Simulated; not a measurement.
## N on Ru(0001): change of the work function

Aim: the work function of Ru(0001) at several coverages of N (fcc site), and the dipole that each adsorbate carries.

Program: an electronic-structure code. Level of theory: plane-wave DFT, PBE, built-in PAW. Results are calculated unless marked as measured.

## 1. Set-up

The cell holds 4 atoms: 4 Ru. Its edges and angles: a = 2.700 Å, b = 2.700 Å, c = 24.415 Å, α = 90.0°, β = 90.0°, γ = 60.0°. Vacuum lies along c.

## 2. The clean slab

The bare slab comes first, as the zero from which every change is counted. The two lowest layers are held at bulk places and the upper ones relax. The dipole correction removes the false field that a one-sided slab makes across the periodic vacuum, so each face gets a flat vacuum level of its own.

Contents of input.yaml:

```yaml
crystal:
  lattice:
    - [2.7, 0.0, 0.0]
    - [1.35, 2.3382685902, 0.0]
    - [0.0, 0.0, 24.4152]
  atoms:
    - { symbol: Ru, position: [0.6666666667, 0.6666666667, 0.3686228251] }
    - { symbol: Ru, position: [0.0, 0.0, 0.4562076084] }
    - { symbol: Ru, position: [0.6666666667, 0.6666666667, 0.5437923916] }
    - { symbol: Ru, position: [0.0, 0.0, 0.6313771749] }
kpoints:
  mp_grid: { grid: [12, 12, 1] }
hamiltonian:
  xc: pbe
scf:
  occupations: { method: fermi_dirac, width: 0.1 }
  convergence: { dr2_threshold: 1.0e-08 }
efield:
  axis: 3
  dipole_correction: true
  ramp_position: 0.97
  ramp_width: 0.06
relax:
  f_tol: 0.02
  max_steps: 60
  constraints: [{ sites: [0, 1] }]
output:
  write_potential: true
  write_density: true
  volumetric_format: npy
```

Started as:

```
dft run input.yaml --threads 4 --pin off --max-ram 16384MiB --backend cpu --events-out ev --progress --plain --runs-dir out
```

Numbers of over 12 decimals in the logs are rounded to 6 here.

The program printed:

```text
Engine: dft, aarch64-unknown-linux-gnu
Pseudopotentials: kind: paw
Pseudopotential: Ru, paw, valence charge 16, recommended cutoff 420 eV (normal), Ru.paw
Functional definition: PBE
  parameter kappa = 0.804
  parameter beta = 0.066725
  exchange = pbe_x(kappa = kappa, mu = beta*pi^2/3)
  correlation = pbe_c(beta = beta)
Crystal: 4 atoms, lattice volume = 154.141 Å³
Basis set: ecut = 420 eV, 3063 PW (Γ), exchange–correlation on 40×40×360 points (8 copies of the dense FFT grid, shifted against one another)
Bands: 39, of which v1, the nominal top of the filled ones, is band 32 counted from 1 (31 counted from 0)
Symmetry: 6 space group operations
k-points: 19 of 144 (time reversal used)
Non-local potential: Ru, projectors of the file, l = 0: 3, l = 1: 2, l = 2: 2, l = 3: 1
PAW form: soft (Blöchl's): semilocal exchange-correlation on the pseudo side does not see the compensation charge
PAW one-centre angular grid: Ru, 590 points (default); XC on 64 Gauss nodes
Initial density: superposition of atomic densities (neutral atoms: chi_scale 0, normalization atom), corrected by the library's trained network
Initial wavefunctions: pseudopotential atomic-orbital guess
Functional: x = pbe(κ = 0.804, μ = 0.219515), c = pbe(β = 0.066725)
SCF iter   1: F=—  HF=-23512.726011 eV  |F-HF|=—  |Δ(HF+E_count)|=         —  Δρ=8.02e-3  dr2=4.20e-1  ethr=1.77e-3  p=0.000 e·Å  D=2.55e-14 V/Å  ΔV_dip=-0.00 eV  dr2_dipole=4.18e-8  V_vac-E_F(+/−)=4.75/4.75 eV  ⟨swp⟩=7.4  Hψ=3258  notcnv=0
efield: sawtooth ramp at fractional position 0.9700 (set: `efield.ramp_position`, or a place that a band, a saddle search or an elastic batch's reference lends), width 0.0600; the density the first Hamiltonian is built on has a dipole p = 0.000 e·Å; the dipole correction subtracts the counter field D = 2.55e-14 V/Å, which shifts the + side's vacuum level by -0.00 eV against the − side's; the planar-averaged density in the ramp window peaks in size at 5.1e-6 e/Å³
preconditioner: auto → LDOS  [metal: Δε(μ)=0.040 eV  Ē_g=4.722 eV  σ=0.100 eV  W_gap=0.10  n_scr=18 (ndim 8)  ℏωp=16.9 eV  f_vac=0.584  D(μ)=4.50/eV (n_scr^D=16)  β→1.0]
SCF iter   2: F=—  HF=-23512.720745 eV  |F-HF|=—  |Δ(HF+E_count)|=   5.27e-3  Δρ=3.31e-3  dr2=3.80e-2  ethr=6.57e-4  p=-0.000 e·Å  D=-1.91e-5 V/Å  ΔV_dip=0.00 eV  dr2_dipole=4.73e-7  V_vac-E_F(+/−)=5.00/5.00 eV  ⟨swp⟩=1.5  Hψ=919  notcnv=0
SCF iter   3: F=—  HF=-23512.717886 eV  |F-HF|=—  |Δ(HF+E_count)|=   2.86e-3  Δρ=6.79e-4  dr2=8.55e-4  ethr=5.94e-5  p=-0.000 e·Å  D=-7.45e-6 V/Å  ΔV_dip=0.00 eV  dr2_dipole=3.12e-7  V_vac-E_F(+/−)=5.05/5.05 eV  ⟨swp⟩=2.0  Hψ=932  notcnv=0
SCF iter   4: F=—  HF=-23512.717814 eV  |F-HF|=—  |Δ(HF+E_count)|=   7.16e-5  Δρ=1.58e-4  dr2=1.09e-4  ethr=1.34e-6  p=-0.000 e·Å  D=-6.72e-6 V/Å  ΔV_dip=0.00 eV  dr2_dipole=3.71e-8  V_vac-E_F(+/−)=5.07/5.07 eV  ⟨swp⟩=2.1  Hψ=1171  notcnv=0
SCF iter   5: F=—  HF=-23512.717807 eV  |F-HF|=—  |Δ(HF+E_count)|=   7.22e-6  Δρ=5.25e-5  dr2=8.28e-6  ethr=1.71e-7  p=0.000 e·Å  D=1.09e-6 V/Å  ΔV_dip=-0.00 eV  dr2_dipole=6.52e-10  V_vac-E_F(+/−)=5.08/5.08 eV  ⟨swp⟩=2.2  Hψ=1114  notcnv=0
SCF iter   6: F=—  HF=-23512.717808 eV  |F-HF|=—  |Δ(HF+E_count)|=   7.84e-7  Δρ=2.85e-5  dr2=1.76e-6  ethr=1.29e-8  p=-0.000 e·Å  D=-2.98e-6 V/Å  ΔV_dip=0.00 eV  dr2_dipole=1.16e-11  V_vac-E_F(+/−)=5.09/5.09 eV  ⟨swp⟩=3.0  Hψ=1433  notcnv=0
SCF iter   7: F=—  HF=-23512.717807 eV  |F-HF|=—  |Δ(HF+E_count)|=   1.27e-7  Δρ=8.99e-6  dr2=2.28e-7  ethr=2.75e-9  p=0.000 e·Å  D=5.84e-8 V/Å  ΔV_dip=-0.00 eV  dr2_dipole=4.45e-11  V_vac-E_F(+/−)=5.09/5.09 eV  ⟨swp⟩=2.5  Hψ=1217  notcnv=0
SCF iter   8: F=—  HF=-23512.717808 eV  |F-HF|=—  |Δ(HF+E_count)|=   1.93e-7  Δρ=3.54e-6  dr2=2.81e-8  ethr=3.56e-10  p=-0.000 e·Å  D=-1.02e-7 V/Å  ΔV_dip=0.00 eV  dr2_dipole=1.70e-14  V_vac-E_F(+/−)=5.09/5.09 eV  ⟨swp⟩=2.8  Hψ=1346  notcnv=0
SCF iter   9: F=-23512.717808 eV  HF=-23512.717808 eV  |F-HF|=1.65e-9  |Δ(HF+E_count)|=   2.22e-8  Δρ=1.12e-6  dr2=1.93e-9  ethr=1.56e-11  p=-0.000 e·Å  D=-1.49e-7 V/Å  ΔV_dip=0.00 eV  dr2_dipole=2.06e-13  V_vac-E_F(+/−)=5.09/5.09 eV  ⟨swp⟩=10.6  Hψ=5507  notcnv=0
SCF 1 converged in 9 iterations: F = -23512.717808 eV  dr2 = 1.93e-9
  greatest PAW one-centre occupation: 0.998 electrons in one spin orbital (limit 2), on the Ru atom at site 3 (counted from 0), in its partial waves of l = 0
relax step   1: F+E_penalty+E_count = -23512.71780769 eV  Δ(F+E_penalty+E_count) = +0.000e0 eV  max|allowed force component| = 5.365e-1 eV/Å  Δτ_max = 0.0000 Å  (9 SCF iters, accepted)
Initial density: handed on by an earlier stage of this run
Initial wavefunctions: those handed on with the density
iter 1 solved again at ethr=2.79e-4 eV; its pass at ethr=3.10e-3 eV (dr2=1.79e-1 eV) is discarded
SCF iter   1: F=—  HF=-23512.732681 eV  |F-HF|=—  |Δ(HF+E_count)|=         —  Δρ=4.18e-3  dr2=1.61e-1  ethr=2.79e-4  p=-0.000 e·Å  D=-3.92e-8 V/Å  ΔV_dip=0.00 eV  dr2_dipole=5.05e-2  V_vac-E_F(+/−)=5.08/5.08 eV  ⟨swp⟩=1.4  Hψ=2246  notcnv=0
efield: sawtooth ramp at fractional position 0.9700 (set: `efield.ramp_position`, or a place that a band, a saddle search or an elastic batch's reference lends), width 0.0600; the density the first Hamiltonian is built on has a dipole p = -0.000 e·Å; the dipole correction subtracts the counter field D = -3.92e-8 V/Å, which shifts the + side's vacuum level by +0.00 eV against the − side's; the planar-averaged density in the ramp window peaks in size at 1.2e-6 e/Å³
preconditioner: auto → LDOS  [metal: Δε(μ)=0.011 eV  Ē_g=4.777 eV  σ=0.100 eV  W_gap=0.03  n_scr=18 (ndim 8)  ℏωp=16.9 eV  f_vac=0.589  D(μ)=4.80/eV (n_scr^D=18)  β→1.0]
SCF iter   2: F=—  HF=-23512.729634 eV  |F-HF|=—  |Δ(HF+E_count)|=   3.05e-3  Δρ=1.47e-3  dr2=8.73e-3  ethr=2.51e-4  p=0.001 e·Å  D=1.54e-3 V/Å  ΔV_dip=-0.04 eV  dr2_dipole=1.08e-3  V_vac-E_F(+/−)=5.04/5.07 eV  ⟨swp⟩=1.8  Hψ=865  notcnv=0
SCF iter   3: F=—  HF=-23512.729688 eV  |F-HF|=—  |Δ(HF+E_count)|=   5.40e-5  Δρ=1.46e-3  dr2=8.06e-3  ethr=1.36e-5  p=0.002 e·Å  D=1.78e-3 V/Å  ΔV_dip=-0.04 eV  dr2_dipole=1.74e-4  V_vac-E_F(+/−)=5.04/5.08 eV  ⟨swp⟩=2.9  Hψ=1565  notcnv=0
SCF iter   4: F=—  HF=-23512.727755 eV  |F-HF|=—  |Δ(HF+E_count)|=   1.93e-3  Δρ=1.69e-4  dr2=7.46e-5  ethr=1.26e-5  p=0.001 e·Å  D=1.75e-3 V/Å  ΔV_dip=-0.04 eV  dr2_dipole=2.30e-6  V_vac-E_F(+/−)=5.03/5.07 eV  ⟨swp⟩=2.4  Hψ=1137  notcnv=0
SCF iter   5: F=—  HF=-23512.727757 eV  |F-HF|=—  |Δ(HF+E_count)|=   2.03e-6  Δρ=6.38e-5  dr2=1.06e-5  ethr=1.17e-7  p=0.001 e·Å  D=1.73e-3 V/Å  ΔV_dip=-0.04 eV  dr2_dipole=2.00e-7  V_vac-E_F(+/−)=5.03/5.07 eV  ⟨swp⟩=3.2  Hψ=1576  notcnv=0
SCF iter   6: F=—  HF=-23512.727763 eV  |F-HF|=—  |Δ(HF+E_count)|=   5.90e-6  Δρ=2.64e-5  dr2=1.28e-6  ethr=1.66e-8  p=0.001 e·Å  D=1.75e-3 V/Å  ΔV_dip=-0.04 eV  dr2_dipole=6.23e-9  V_vac-E_F(+/−)=5.03/5.07 eV  ⟨swp⟩=2.3  Hψ=1096  notcnv=0
SCF iter   7: F=—  HF=-23512.727764 eV  |F-HF|=—  |Δ(HF+E_count)|=   6.93e-7  Δρ=6.73e-6  dr2=1.28e-7  ethr=2.01e-9  p=0.002 e·Å  D=1.77e-3 V/Å  ΔV_dip=-0.04 eV  dr2_dipole=1.80e-8  V_vac-E_F(+/−)=5.03/5.07 eV  ⟨swp⟩=3.2  Hψ=1481  notcnv=0
SCF iter   8: F=—  HF=-23512.727764 eV  |F-HF|=—  |Δ(HF+E_count)|=   1.54e-7  Δρ=2.57e-6  dr2=1.73e-8  ethr=2.01e-10  p=0.002 e·Å  D=1.76e-3 V/Å  ΔV_dip=-0.04 eV  dr2_dipole=5.74e-11  V_vac-E_F(+/−)=5.03/5.07 eV  ⟨swp⟩=2.6  Hψ=1265  notcnv=0
SCF iter   9: F=-23512.727764 eV  HF=-23512.727764 eV  |F-HF|=1.10e-8  |Δ(HF+E_count)|=   8.54e-8  Δρ=8.42e-7  dr2=1.45e-9  ethr=1.56e-11  p=0.002 e·Å  D=1.77e-3 V/Å  ΔV_dip=-0.04 eV  dr2_dipole=8.76e-11  V_vac-E_F(+/−)=5.03/5.07 eV  ⟨swp⟩=10.9  Hψ=5451  notcnv=0
SCF 2 converged in 9 iterations: F = -23512.727764 eV  dr2 = 1.45e-9
relax step   2: F+E_penalty+E_count = -23512.72776402 eV  Δ(F+E_penalty+E_count) = -9.956e-3 eV  max|allowed force component| = 2.640e-1 eV/Å  Δτ_max = 0.0631 Å  (9 SCF iters, accepted)
SCF iter   1: F=—  HF=-23512.732127 eV  |F-HF|=—  |Δ(HF+E_count)|=         —  Δρ=2.15e-3  dr2=4.13e-2  ethr=5.39e-4  p=0.002 e·Å  D=1.77e-3 V/Å  ΔV_dip=-0.04 eV  dr2_dipole=1.13e-2  V_vac-E_F(+/−)=5.03/5.08 eV  ⟨swp⟩=2.5  Hψ=1222  notcnv=0
efield: sawtooth ramp at fractional position 0.9700 (set: `efield.ramp_position`, or a place that a band, a saddle search or an elastic batch's reference lends), width 0.0600; the density the first Hamiltonian is built on has a dipole p = 0.002 e·Å; the dipole correction subtracts the counter field D = 1.77e-3 V/Å, which shifts the + side's vacuum level by -0.04 eV against the − side's; the planar-averaged density in the ramp window peaks in size at 1.5e-6 e/Å³
preconditioner: auto → LDOS  [metal: Δε(μ)=0.014 eV  Ē_g=4.748 eV  σ=0.100 eV  W_gap=0.03  n_scr=18 (ndim 8)  ℏωp=16.9 eV  f_vac=0.586  D(μ)=4.73/eV (n_scr^D=18)  β→1.0]
SCF iter   2: F=—  HF=-23512.731430 eV  |F-HF|=—  |Δ(HF+E_count)|=   6.97e-4  Δρ=7.28e-4  dr2=2.45e-3  ethr=6.45e-5  p=0.001 e·Å  D=1.56e-3 V/Å  ΔV_dip=-0.04 eV  dr2_dipole=5.81e-4  V_vac-E_F(+/−)=5.04/5.08 eV  ⟨swp⟩=1.3  Hψ=911  notcnv=0
SCF iter   3: F=—  HF=-23512.731343 eV  |F-HF|=—  |Δ(HF+E_count)|=   8.72e-5  Δρ=6.75e-4  dr2=1.60e-3  ethr=3.83e-6  p=0.001 e·Å  D=1.09e-3 V/Å  ΔV_dip=-0.03 eV  dr2_dipole=1.21e-4  V_vac-E_F(+/−)=5.05/5.07 eV  ⟨swp⟩=3.1  Hψ=1548  notcnv=0
SCF iter   4: F=—  HF=-23512.731020 eV  |F-HF|=—  |Δ(HF+E_count)|=   3.23e-4  Δρ=9.48e-5  dr2=2.67e-5  ethr=2.50e-6  p=0.001 e·Å  D=1.20e-3 V/Å  ΔV_dip=-0.03 eV  dr2_dipole=7.96e-8  V_vac-E_F(+/−)=5.05/5.07 eV  ⟨swp⟩=2.0  Hψ=1076  notcnv=0
SCF iter   5: F=—  HF=-23512.731020 eV  |F-HF|=—  |Δ(HF+E_count)|=   6.03e-7  Δρ=2.91e-5  dr2=1.95e-6  ethr=4.17e-8  p=0.001 e·Å  D=1.21e-3 V/Å  ΔV_dip=-0.03 eV  dr2_dipole=2.55e-7  V_vac-E_F(+/−)=5.04/5.07 eV  ⟨swp⟩=3.1  Hψ=1467  notcnv=0
SCF iter   6: F=—  HF=-23512.731025 eV  |F-HF|=—  |Δ(HF+E_count)|=   4.88e-6  Δρ=1.06e-5  dr2=2.20e-7  ethr=3.05e-9  p=0.001 e·Å  D=1.21e-3 V/Å  ΔV_dip=-0.03 eV  dr2_dipole=2.08e-9  V_vac-E_F(+/−)=5.05/5.07 eV  ⟨swp⟩=2.2  Hψ=1072  notcnv=0
SCF iter   7: F=—  HF=-23512.731026 eV  |F-HF|=—  |Δ(HF+E_count)|=   3.04e-7  Δρ=3.59e-6  dr2=4.54e-8  ethr=3.44e-10  p=0.001 e·Å  D=1.20e-3 V/Å  ΔV_dip=-0.03 eV  dr2_dipole=5.43e-9  V_vac-E_F(+/−)=5.05/5.07 eV  ⟨swp⟩=2.9  Hψ=1360  notcnv=0
SCF iter   8: F=-23512.731026 eV  HF=-23512.731026 eV  |F-HF|=2.10e-8  |Δ(HF+E_count)|=   4.07e-8  Δρ=1.12e-6  dr2=4.97e-9  ethr=1.56e-11  p=0.001 e·Å  D=1.20e-3 V/Å  ΔV_dip=-0.03 eV  dr2_dipole=1.47e-10  V_vac-E_F(+/−)=5.05/5.08 eV  ⟨swp⟩=10.9  Hψ=5658  notcnv=0
SCF 3 converged in 8 iterations: F = -23512.731026 eV  dr2 = 4.97e-9
relax step   3: F+E_penalty+E_count = -23512.73102571 eV  Δ(F+E_penalty+E_count) = -3.262e-3 eV  max|allowed force component| = 1.726e-2 eV/Å  Δτ_max = 0.0292 Å  (8 SCF iters, accepted)
NSCF: frozen V_eff on 19 k-points
the band table was solved once a step of the walk had ended and its energy, with any forces and stress, was formed, with the checks that follow a solve (3207 applications of the Hamiltonian). They found nothing against the state; the energy, forces and stress were not computed again (output.eigenvalues in the input reference)
WARN: The input density's exchange-correlation potential varies sharply where the density is thin. Do not read a vacuum level from v_tot or v_xc, or from such a field of the output density. On a cell that repeats whose density bears no net charge and no dipole along the vacuum's axis use v_es (v_loc + v_h of the components); under efield.dipole_correction with no amplitude use v_es + v_field, which holds any external [...]
SCF converged after 8 iterations
Free energy (F): -23512.731026 eV
Harris-Foulkes:  -23512.731026 eV  (|F-HF|=2.10e-8)
Internal energy: -23512.573717 eV  (E = F + TS)
E sigma→0 (E₀):  -23512.652371 eV
Entropy (-TS):   -0.157309 eV (-39.327 meV/atom)
Fermi energy:    5.070094 eV
Dipole field:    D = 0.001218 V/Å  (p = 0.001038 e·Å, saw-weighted, corrected)
Work function:   Φ+ = 5.0457 eV   Φ− = 5.0754 eV
Levels:          The Fermi level and band energies are counted from a zero that moves with the ramp; work functions are not
--- Per-component energies (eV) ---
  E_band       = -1382.396250
  E_kinetic    = 2053.424202
  E_local      = -108450.119539  (includes V_loc(G=0)·N_el)
  E_nonlocal   = 1374.134429
  E_hartree    = 52740.331170
  E_xc         = -759.224491
  E_vxc        = -952.769082  (∫ρ·V_xc dr)
  E_paw        = -13843.557206  (= ΣΔE_a)
  E_vpaw       = -887.740778  (= ΣTr[D̂ρ^β])
  E_aug_tail   = -0.000773  (compensation charges beyond the density's cutoff)
  E_efield     = 0.000001  (sawtooth field / dipole correction)
  E_vefield    = 0.000284  (∫n·V_field dr)
  E_ewald      = 43372.438490
  E_smearing   = -0.157309  (= −TS)
  E_closure    = -0.000000  (closes the sum)
  Σ components = -23512.731026   (vs F -23512.731026, Δ=0.00e0)
--- Forces (eV/Å), atoms counted from 1 ---
  atom   1  Ru     0.00000000    -0.00000000     0.47191100
  atom   2  Ru    -0.00000000     0.00000000    -0.45864794
  atom   3  Ru    -0.00000000    -0.00000000    -0.01725956
  atom   4  Ru    -0.00000000    -0.00000000     0.00398370
  max |Σ_I F_I| component: 1.28e-5 eV/Å
--- Band table (eV; the first three rows and the last of 19) ---
  k-point 0: bands = [... 28 lower, 3.1032, 3.1032, 3.3035, 4.2564, 4.2564, 5.1708, 5.2356, 5.2356, ... 3 higher]
  k-point 1: bands = [... 28 lower, 3.1352, 3.2707, 3.3655, 4.0857, 4.2001, 4.6895, 4.9614, 5.1771, ... 3 higher]
  k-point 2: bands = [... 28 lower, 3.2004, 3.4733, 3.6256, 3.7607, 4.0789, 4.3168, 4.8058, 5.0858, ... 3 higher]
  k-point 18: bands = [... 28 lower, 3.0217, 3.8651, 4.4540, 5.7029, 5.7380, 5.7613, 6.1990, 6.2368, ... 3 higher]
--- Relaxed structure (3 steps of the walk, 3 accepted, 0 SCFs on fresh bases) ---
  F+E_penalty+E_count = -23512.73102571 eV   max|allowed force component| = 1.726e-2 eV/Å
  atoms:
    - { symbol: Ru, position: [0.666667, 0.666667, 0.3686228251] }
    - { symbol: Ru, position: [0.0, 0.0, 0.456208] }
    - { symbol: Ru, position: [0.666667, 0.666667, 0.544587] }
    - { symbol: Ru, position: [-1.39364845673726e-18, 0, 0.629989] }
```

Run time: 8.8 s. Hardware: 4 threads of Arm Neoverse V1, shared host; peak memory 0.46 GiB; 34 s of CPU time.

Relaxation path:

```csv
step,energy less that of the first step (eV),largest force component (eV/Å)
1,0.0000,0.5365
2,-0.0100,0.2640
3,-0.0132,0.0173
```

Forces are held to the 6 operations that the run works with; a distortion that breaks them can't arise in this run.

The atoms that moved most (Å):

| atom | dx | dy | dz | length |
| --- | --- | --- | --- | --- |
| Ru4 | 0.000 | 0.000 | -0.034 | 0.034 |
| Ru3 | 0.000 | 0.000 | 0.019 | 0.019 |

Final coordinates:

```xyz
4
Lattice="2.7000 0.0000 0.0000 1.3500 2.3383 0.0000 0.0000 0.0000 24.4152" Properties=species:S:1:pos:R:3
Ru    2.7000    1.5588    9.0000
Ru    0.0000    0.0000   11.1384
Ru    2.7000    1.5588   13.2962
Ru    0.0000    0.0000   15.3813
```

Numbers from this step:

| Item | Value |
| --- | --- |
| energy at zero smearing | -23512.6524 eV |
| work function, upper face | 5.046 eV |
| work function, lower face | 5.075 eV |
| dipole along the normal | 0.001038 e·Å |
| step between the vacuum levels | -0.02975 eV |

Running mean over 2.138 Å of the planar mean; the ramp of the sawtooth is left out. The electron's electrostatic potential energy less the Fermi level by z:

```csv
z (Å),electron's electrostatic potential energy less the Fermi level (eV)
3,5.08
4,5.07
5,5.07
6,4.98
7,3.94
8,-6.27
9,-14.2
10,-14.6
11,-14.8
12,-14.6
13,-14.9
14,-15.4
15,-14.8
16,-11.4
17,1.85
18,4.81
19,5.03
20,5.04
21,5.05
```

The relaxation took 3 steps and lowered the energy by 0.013 eV; the largest force on the free atoms ends at 0.017 eV/Å.

The work function of the upper face is 5.05 eV.

(Part 1 of 4 ends here.)

[Logs are printed without paths, hosts, clocks, repeated set-up lines and the standing remarks that a program may print on its own settings, such as how far it seeks lower states.]

[Hosts, paths, dates, database ids (printed as entryN), source tags and the programs' standing remarks are cut or masked in the printed files.]

[Maps of the electrostatic potential energy from the program leave out the sawtooth potential of an applied field or a dipole correction, so their vacuum need not be flat; planar profiles and work functions include it.]
